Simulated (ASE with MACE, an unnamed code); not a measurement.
# Surface chemistry of SiH(NMe2)3 on HO:Si(100)-2x1

Which steps of the reaction of SiH(NMe2)3 with HO:Si(100)-2x1 release energy, and how far does that hang on the level of theory?

Calculated with the unnamed code: Kohn-Sham DFT, PBE+D3(BJ), PAW (set soft_2), plane waves; cutoff 420 eV, fermi-dirac smearing of 0.025 eV (for the slabs). Every cell is relaxed with this functional, then solved at fixed geometry with r2SCAN+D4, PBE, RPBE+D3(BJ) and HSE06+D3(BJ). Cutoffs: 420 eV for PBE+D3(BJ), PBE, RPBE+D3(BJ) and HSE06+D3(BJ); 500 eV for r2SCAN+D4.

**The cells**

The cell holds 108 atoms: 60 Si, 36 H and 12 O. Its edges and angles: a = 15.472 Å, b = 11.604 Å, c = 24.448 Å, α = 90.0°, β = 90.0°, γ = 90.0°. It derives from Si (HO:Si(100)-2x1). The starting structure: Diamond Si(100), 4 x 3 surface cells, five layers, dimers with one OH on each atom, bottom capped by H (lattice constants typed as starting values near PBE's), about 15 Å of vacuum, lower atoms held. Vacuum lies along c. 48 atoms are held.

- SiH(NMe2)3 after losing dimethylamine on HO:Si(100)-2x1: the H of one O-H group replaced by the Si fragment of SiH(NMe2)3 less one ligand, eased by MACE.
- SiH(NMe2)3 fragment with one ligand changed to OH on HO:Si(100)-2x1: the bound fragment with one more ligand replaced by OH, eased by MACE.

Molecules sit alone in boxes of 12 to 18 Å, at Γ at every level, with a smearing of 0.01 eV.

The input of the single point on the relaxed bare surface:

```yaml
crystal:
  lattice:
    - [15.4715, 0.0, 0.0]
    - [0.0, 11.60362, 0.0]
    - [0.0, 0.0, 24.4476]
  atoms:
    - { symbol: Si, position: [0.0, 0.0, 0.07586] }
    - { symbol: Si, position: [0.125, 0.0, 0.13179] }
    - { symbol: Si, position: [0.12502, 0.16659, 0.18406] }
    - { symbol: Si, position: [0.00406, 0.1664, 0.24186] }
    [... 102 atom lines left out ...]
    - { symbol: O, position: [0.74177, 0.65722, 0.35486] }
    - { symbol: H, position: [0.7458, 0.7305, 0.37387] }
kpoints:
  mp_grid: { grid: [1, 1, 1] }
hamiltonian:
  xc: pbe
  dispersion: d3bj
scf:
  occupations: { method: fermi_dirac, width: 0.025 }
output:
  forces: true
  populations: true
  dos:
    method: { smearing: { sigma: 0.08 } }
    de: 0.1
    projected: { site_lists: { H: [H], O: [O], Si: [Si] } }
  eigenvalues: true
  write_density: true
  write_potential: true
  volumetric_format: npy
```

```
                                                               cell         formula  k-mesh  relaxation steps  gain on relaxing (eV)  free energy, PBE+D3(BJ) (eV)  Kohn-Sham gap (eV)  time of its runs on this page
                                                     HO:Si(100)-2x1      Si60H36O12   1×1×1                21                   1.01                    -45538.764                1.07                           68 s
            SiH(NMe2)3 after losing dimethylamine on HO:Si(100)-2x1  Si61H48C4N2O12   1×1×1                23                   1.34                    -48142.168                1.04                           85 s
SiH(NMe2)3 fragment with one ligand changed to OH on HO:Si(100)-2x1   Si61H43C2NO13   1×1×1                24                   1.31                    -47743.317                1.06                           85 s
                                                                H2O             H2O   1×1×1                 4                   0.15                      -599.231                6.23                           13 s
                                                         SiH(NMe2)3       SiH19C6N3   1×1×1                11                   0.21                     -3600.854                3.85                           30 s
                                                      dimethylamine           H7C2N   1×1×1                 9                   0.28                      -998.564                4.42                           21 s
```

The gap is that between the highest filled and lowest empty Kohn-Sham level; a dash marks none computed or no clear gap.

**Reaction energies**

Products less reactants, from the free energies above and their like at the other levels, in eV; negative values release energy:

| change | PBE+D3(BJ) | r2SCAN+D4 | PBE | RPBE+D3(BJ) | HSE06+D3(BJ) |
| --- | --- | --- | --- | --- | --- |
| ligand exchange: surface + SiH(NMe2)3 → bound fragment + dimethylamine | -1.11 | -1.12 | -0.72 | -1.06 | -1.18 |
| co-reactant step: bound fragment + H2O → OH + dimethylamine | -0.48 | -0.57 | -0.70 | -0.39 | -0.49 |

Worked for the first row at PBE+D3(BJ): (-48142.168) + (-998.564) − (-45538.764) − (-3600.854) = -1.114 eV (from unrounded energies).

**What the relaxations did**

Bonds are pairs closer than 1.18 times the sum of covalent radii; a bond counts as made or broken only if it crosses from under that bound to over 1.3 times, or back. All concern the added atoms.

| cell | bonds to the surface at the end | nearest contact (Å) | made in DFT | broken in DFT | largest move (Å) |
| --- | --- | --- | --- | --- | --- |
| SiH(NMe2)3 after losing dimethylamine on HO:Si(100)-2x1 | 1 O–Si | Si–O 1.64 | none | none | 1.40 |
| SiH(NMe2)3 fragment with one ligand changed to OH on HO:Si(100)-2x1 | 1 O–Si | Si–O 1.62 | none | none | 2.13 |

**Findings**

Row 1 releases 1.11 eV at PBE+D3(BJ). At the same geometries the levels give -1.18 (HSE06+D3(BJ)) to -0.72 eV (PBE) and the D3 term supplies -0.40 eV of it. Row 2 releases 0.48 eV at PBE+D3(BJ). At the same geometries the levels give -0.70 (PBE) to -0.39 eV (RPBE+D3(BJ)) and the D3 term supplies +0.22 eV of it.

Limits: These are static energies with no barriers, zero-point energy or heat. All slabs, the starting one too, were first eased by a machine-learned potential, and one starting arrangement a cell was relaxed; others may lie lower. Only one face is changed, and the cells carry no dipole correction. Levels with D3 or D4 differ in the size of their dispersion terms as well as in the functional. In some runs the program notes that positions were snapped to a detected symmetry and the exchange-correlation potential is rough where the density is thin.

Wall times in the study that this comes from, which may hold more runs than are used here, on shared hosts:

| program | run | level | formula | atoms | k-mesh | cutoff | hardware | runs | wall time |
| --- | --- | --- | --- | --- | --- | --- | --- | --- | --- |
| unnamed code | SCF | PBE+D3(BJ) | Si5H3O | 108 | 1×1×1 | 420 eV | 8 threads of Intel Xeon at 2.70GHz | 1 | 20 s |
| unnamed code | relaxation of atoms | PBE+D3(BJ) | various | 3 to 127 | 1×1×1 | 420 eV | 8 threads of Intel Xeon at 2.70GHz | 6 | 6.3 s to 7.2 min each |
| unnamed code | SCF and DOS | PBE+D3(BJ) | various | 3 to 127 | 1×1×1 | 420 eV | 8 threads of Intel Xeon at 2.70GHz | 6 | 2.4 to 39 s each |
| unnamed code | SCF | r2SCAN+D4 | various | 3 to 127 | 1×1×1 | 500 eV | 8 threads of Intel Xeon at 2.70GHz | 6 | 9.8 to 66 s each |
| unnamed code | SCF | PBE | various | 3 to 127 | 1×1×1 | 420 eV | 8 threads of Intel Xeon at 2.70GHz | 6 | 2.1 to 23 s each |
| unnamed code | SCF | RPBE+D3(BJ) | various | 3 to 127 | 1×1×1 | 420 eV | 8 threads of Intel Xeon at 2.70GHz | 6 | 2.5 to 23 s each |
| unnamed code | SCF | HSE06+D3(BJ) | various | 3 to 127 | 1×1×1 | 420 eV | 8 threads of Intel Xeon at 2.70GHz | 6 | 6.4 s to 6.2 min each |

[Logs are printed without paths, hosts, clocks, repeated set-up lines and the standing remarks that a program may print on its own settings, such as how far it seeks lower states.]

[Hosts, paths, dates, database ids (printed as entryN), source tags and the programs' standing remarks are cut or masked in the printed files.]
